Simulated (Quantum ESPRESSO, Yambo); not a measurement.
An input for Yambo 5.3.0 (BiTeBr (1T monolayer (Janus))):

```
HF_and_locXC
gw0
dyson
cohsex
em1s
rim_cut
rim_w
RandQpts= 3000000
RandGvec= 100 RL
CUTGeo= "slab z"
RandGvecW= 9 RL
EXXRLvcs= 88 Ry
VXCRLvcs= 352 Ry
Chimod= "HARTREE"
% BndsRnXs
 1 | 194 |
%
NGsBlkXs= 8 Ry
% LongDrXs
 1 | 1 | 0 |
%
% GbndRnge
 1 | 194 |
%
DysSolver= "n"
ExtendOut
% QPkrange
 2 | 2 | 31 | 34 |
 1 | 1 | 31 | 34 |
%
```

```sh
OMP_NUM_THREADS=1 mpirun -n 8 yambo -F gw4.in -J gw4 -C gw4 > gw4.log
```

The stored states that it reads are on a 6×6×1 mesh. The cell holds 3 atoms: 1 Bi, 1 Te and 1 Br. Cell: a = 4.349 Å, b = 4.349 Å, c = 16.000 Å, α = 90.0°, β = 90.0°, γ = 120.0°. Vacuum lies along c.

Q: Estimate wall time and host memory on 8 MPI ranks of Arm Neoverse V2, shared host.

It took 6 min; on shared hardware allow 3 min to 12 min. Peak host memory was 9.8 GiB.

The screening grows as filled bands × empty bands × pairs of k points, times the square of the screening basis for the matrix.

[Paths, hosts, dates, memory and timing lines, banners, echoed tables and standing remarks are left out of the program output.]

[Logs are printed without paths, hosts, clocks, repeated set-up lines and the standing remarks that a program may print on its own settings, such as how far it seeks lower states.]

[Runs of the session that timed out or met a known fault of the program may be left out.]

[Hosts, paths, dates, database ids (printed as entryN), source tags and the programs' standing remarks are cut or masked in the printed files.]

[This study's Quantum ESPRESSO runs used version 7.5.]
